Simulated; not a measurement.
## One crystal, many levels of theory: BAs (honeycomb monolayer)

Aim: the gap of BAs (honeycomb monolayer) at several levels of theory on one structure, with the time that each takes.

Program: an electronic-structure code. Level of theory: density functionals, hybrids and G0W0, plane waves, PAW. Results are calculated unless marked as measured.

Report form: the programs' logs are mostly left out.

In doubt: masses and optical values from hybrid runs of this build are listed as unsure (step 7), which bears on the screening that GW takes from such a start.

## 1. The structure

The cell holds 2 atoms: 1 B and 1 As. Its edges and angles: a = 3.384 Å, b = 3.384 Å, c = 23.200 Å, α = 90.0°, β = 90.0°, γ = 120.0°. Vacuum lies along c.

The structure was relaxed with PBE. The runs that relaxed it are not among those shown. The default PAW set here is soft_2. Its files were made with PBE. The Coulomb interaction is cut off across the vacuum.

## 2. PBE on the 6×6×1 mesh

The cheap functional maps the bands first; the places of the edges decide which points the dearer methods must see.

This step: DFT, PBE, plane waves, PAW.

Contents of input.yaml:

```yaml
crystal:
  lattice:
    - [3.3844929256, 0.0, 0.0]
    - [-1.6922464628, 2.9310568525, 0.0]
    - [0.0, 0.0, 23.2]
  atoms:
    - { symbol: B, position: [0.3333333333, 0.6666666667, 0.4998895178] }
    - { symbol: As, position: [0.6666666667, 0.3333333333, 0.5001104822] }
  periodic: [true, true, false]
kpoints:
  mp_grid: { grid: [6, 6, 1] }
  band_path:
    path:
      - [0, 0, 0]
      - [0.5, 0, 0]
      - [0.3333333333333, 0.3333333333333, 0]
      - [0, 0, 0]
    npoints: 10
hamiltonian:
  xc: pbe
scf:
  occupations: { method: fermi_dirac, width: 0.02 }
  n_extra_bands: 4
output:
  eigenvalues: true
  write_density: true
  write_potential: true
  elf: true
  volumetric_format: npy
```

The run is started by

```bash
$ dft run input.yaml --threads 3 --pin off --max-ram 92160MiB --backend cuda --events-out ev --progress --plain --runs-dir out --devices 1 --max-vram 13GiB  # rebuilt from the run's record
```

Wall time 7.4 s (1 × NVIDIA H100 80GB HBM3 (shared by 6 runs) with 3 threads of AMD EPYC 7R13 (Zen 3), shared host); peak memory 0.97 GiB.

This step gave:

| Property | Result |
| --- | --- |
| filled bands | 9 |
| gap | 0.7407 eV |
| valence top at | K |
| conduction bottom at | K |
| least direct gap | 0.7407 eV |
| cell height | 23.2 Å |
| thickness between outer atoms | 0.005126 Å |
| ionisation potential (top face) | 4.900 eV |
| electron affinity (top face) | 4.159 eV |

The gap is direct, at (0.333, 0.333, 0.000).

## 3. PBE+SOC on the 9×9×1 mesh

The many-body steps leave out spin-orbit coupling, so its effect is taken from a two-component run, with twice the bands.

This step: DFT, PBE with spin-orbit coupling, plane waves, PAW.

input.yaml, as its differences from that of step 2:

```diff
@@ -10,3 +10,3 @@
 kpoints:
-  mp_grid: { grid: [6, 6, 1] }
+  mp_grid: { grid: [9, 9, 1] }
   band_path:
@@ -22,3 +22,6 @@
   occupations: { method: fermi_dirac, width: 0.02 }
-  n_extra_bands: 4
+  n_extra_bands: 8
+magnetization:
+  noncollinear: true
+  spin_orbit: true
 output:
```

Run time: 9.2 s. Hardware: 1 × NVIDIA H100 80GB HBM3 (shared by 6 runs) with 3 threads; peak memory 1.1 GiB.

This step gave:

| Quantity | Value |
| --- | --- |
| filled bands | 18 |
| gap | 0.7539 eV |
| valence top at | K |
| conduction bottom at | K |
| least direct gap | 0.7539 eV |
| cell height | 23.2 Å |
| thickness between outer atoms | 0.005126 Å |
| ionisation potential (top face) | 4.906 eV |
| electron affinity (top face) | 4.152 eV |

The gap stands +0.01 eV against PBE, no more than the change of mesh can make.

## 4. HSE06 on the 6×6×1 mesh

HSE06 mixes in a quarter of exact exchange at short range. Exchange couples all pairs of k points, which makes a full band path dear, so levels are read on the mesh and at chosen points.

This step: DFT, HSE06, plane waves, PAW.

Contents of input.yaml:

```yaml
crystal:
  lattice:
    - [3.3844929256, 0.0, 0.0]
    - [-1.6922464628, 2.9310568525, 0.0]
    - [0.0, 0.0, 23.2]
  atoms:
    - { symbol: B, position: [0.3333333333, 0.6666666667, 0.4998895178] }
    - { symbol: As, position: [0.6666666667, 0.3333333333, 0.5001104822] }
  periodic: [true, true, false]
kpoints:
  mp_grid: { grid: [6, 6, 1] }
  band_path:
    path: [[0.0, 0.0, 0.0], [0.5, 0.0, 0.0], [0.3333333333, 0.3333333333, 0.0]]
    npoints: 1
hamiltonian:
  xc: hse06
scf:
  occupations: { method: fixed }
  n_extra_bands: 4
  convergence: { dr2_threshold: 1.0e-10 }
output:
  eigenvalues: true
```

It took 18 s on 1 × NVIDIA H100 80GB HBM3 (shared by 6 runs) with 3 threads; peak memory 1.4 GiB.

This step gave:

```
gap                             : 1.172 eV
valence top at                  : K
conduction bottom at            : K
least direct gap                : 1.172 eV
ionisation potential (top face) : 5.217 eV
electron affinity (top face)    : 4.045 eV
```

The gap stands +0.43 eV against PBE.

## 5. PBE0 on the 6×6×1 mesh

PBE0 keeps its quarter of exact exchange at all distances, which suits crystals with ε∞ near 4 best.

This step: DFT, PBE0, plane waves, PAW.

input.yaml, as its differences from that of step 4:

```diff
@@ -15,3 +15,3 @@
 hamiltonian:
-  xc: hse06
+  xc: pbe0
 scf:
@@ -19,3 +19,2 @@
   n_extra_bands: 4
-  convergence: { dr2_threshold: 1.0e-10 }
 output:
```

The job ended after 11 s (1 × NVIDIA H100 80GB HBM3 (shared by 6 runs) with 3 threads; peak memory 1.4 GiB).

Numbers from this step:

```
gap                             : 1.758 eV
valence top at                  : K
conduction bottom at            : K
least direct gap                : 1.758 eV
ionisation potential (top face) : 5.514 eV
electron affinity (top face)    : 3.756 eV
```

The gap stands +1.02 eV against PBE.

## 6. G0W0@PBE, 9×9×1 mesh, 602 empty bands, screening to 110 eV

G0W0 replaces the xc potential by the self-energy, built once from these orbitals. Only a window of levels is corrected, while the sums run over the empty bands that the input names.

This step: G0W0 on PBE, plane waves, PAW.

Contents of input.yaml:

```yaml
crystal:
  lattice:
    - [3.3844929256, 0.0, 0.0]
    - [-1.6922464628, 2.9310568525, 0.0]
    - [0.0, 0.0, 23.2]
  atoms:
    - { symbol: B, position: [0.3333333333, 0.6666666667, 0.4998895178] }
    - { symbol: As, position: [0.6666666667, 0.3333333333, 0.5001104822] }
  periodic: [true, true, false]
kpoints:
  mp_grid: { grid: [9, 9, 1] }
hamiltonian:
  xc: pbe
scf:
  occupations: { method: fixed }
  convergence: { dr2_threshold: 1.0e-10 }
gw:
  n_empty_bands: 602
  ecut_chi: 110.0
  qp_bands: [v2, c2]
  qp_kpoints: band_edges
  screening: { model: contour_deformation }
```

Run time: 55 s. Hardware: 1 × NVIDIA H100 80GB HBM3 (shared by 6 runs) with 3 threads; peak memory 2.6 GiB.

This step gave:

```
bands summed                                 : 611
plane waves in the screening matrix          : 573
G0W0 gap on the mesh                         : 1.327 eV
k of the valence top                         : 0.3333, 0.3333, 0
k of the conduction bottom                   : 0.3333, 0.3333, 0
starting gap on the mesh                     : 0.7554 eV
least direct G0W0 gap on the computed points : 1.327 eV
```

The gap on the mesh goes from 0.76 eV to 1.33 eV, a correction of +0.57 eV. Between the two edge states, bare exchange in place of the xc potential would open the gap by 3.90 eV, and correlation takes back 3.32 eV.

## 7. G0W0@HSE06, 9×9×1 mesh, 280 empty bands, screening to 66 eV

One-shot GW remembers its start. Another functional's orbitals and levels show by how much. Bands and cutoff are not those of the step before, so part of the change comes from them.

This step: G0W0 on HSE06, plane waves, PAW.

input.yaml, as its differences from that of step 6:

```diff
@@ -12,9 +12,8 @@
 hamiltonian:
-  xc: pbe
+  xc: hse06
 scf:
   occupations: { method: fixed }
-  convergence: { dr2_threshold: 1.0e-10 }
 gw:
-  n_empty_bands: 602
-  ecut_chi: 110.0
+  n_empty_bands: 280
+  ecut_chi: 66.0
   qp_bands: [v2, c2]
```

Wall time 78 s (1 × NVIDIA H100 80GB HBM3 (shared by 6 runs) with 3 threads); peak memory 2.1 GiB; 1.8 min of CPU time.

Numbers from this step:

```
bands summed                                 : 289
plane waves in the screening matrix          : 271
G0W0 gap on the mesh                         : 1.686 eV
k of the valence top                         : 0.3333, 0.3333, 0
k of the conduction bottom                   : 0.3333, 0.3333, 0
starting gap on the mesh                     : 1.163 eV
least direct G0W0 gap on the computed points : 1.686 eV
```

Against the run with 9×9×1 mesh, 602 empty bands, screening to 110 eV on PBE, the gap moves by +0.36 eV, while the start moved by +0.41 eV.

## 8. Gap and cost by level

Times are wall times on 1 × NVIDIA H100 80GB HBM3 (shared by 6 runs) with 3 threads of AMD EPYC 7R13 (Zen 3), shared host, good to a factor of about two. G0W0 rows are gaps on the mesh, lowered by the amount that the mesh misses the start's edges, a rough step that assumes the same correction there, and left as they are where G0W0 moved an edge. Each GW time includes its own self-consistent start, and the row with a band path holds that path's cost.

| level | mesh | empty bands, cutoff | gap (eV) | least direct gap (eV) | time |
| --- | --- | --- | --- | --- | --- |
| PBE | 6×6×1 | - | 0.74 | 0.74 | 7.4 s |
| PBE+SOC | 9×9×1 | - | 0.75 | 0.75 | 9.2 s |
| HSE06 | 6×6×1 | - | 1.17 | 1.17 | 18 s |
| PBE0 | 6×6×1 | - | 1.76 | 1.76 | 11 s |
| G0W0@PBE | 9×9×1 | 602, 110 eV | 1.33 | - | 55 s |
| G0W0@HSE06 | 9×9×1 | 280, 66 eV | 1.69 | - | 78 s |

## 9. Summary of results

```
PBE              : 0.74 eV
PBE+SOC          : 0.75 eV
HSE06            : 1.17 eV
PBE0             : 1.76 eV
G0W0@PBE         : 1.33 eV (611 bands)
G0W0@HSE06       : 1.69 eV (289 bands)
how G0W0 is read : gap on the mesh, lowered by the amount that the mesh misses the start's edges, a rough step that assumes the same correction there
known limits     : not at the basis limit; coarse mesh for a sheet; no spin-orbit coupling
```

The lowest rung within 0.25 eV of G0W0@PBE is HSE06 (1.17 eV), though that yardstick moves with the start of G0W0. Of the functionals, HSE06 lies nearest G0W0@PBE (−0.15 eV), at 0.32 times its time. The G0W0 values span 0.36 eV over their starting points, which themselves span 0.41 eV; the highest and lowest are at different counts of bands, so the spread is not like for like. PBE0 lies 0.59 eV above HSE06, from the long-range exchange that HSE06 screens away. Spin-orbit coupling changes the gap by about a hundredth of an eV at most, on unlike meshes. The G0W0 rows differ in bands and cutoff, so their differences hold a basis part of either sign. Bands and cutoff are finite, so the gap is not at the basis limit. The miss can reach some tenths of an eV and take either sign; the mesh is an error of its own. The mesh in the plane is coarse for a sheet; gap and any exciton binding can still move on denser ones.

[Paths, hosts, dates, memory and timing lines, banners, echoed tables and standing remarks are left out of the program output.]

[Logs are printed without paths, hosts, clocks, repeated set-up lines and the standing remarks that a program may print on its own settings, such as how far it seeks lower states.]

[Runs of the session that timed out or met a known fault of the program may be left out.]

[Cells called generated may have been cut or substituted from an entry of the Crystallography Open Database or the Materials Project.]

[Hosts, paths, dates, database ids (printed as entryN), source tags and the programs' standing remarks are cut or masked in the printed files.]
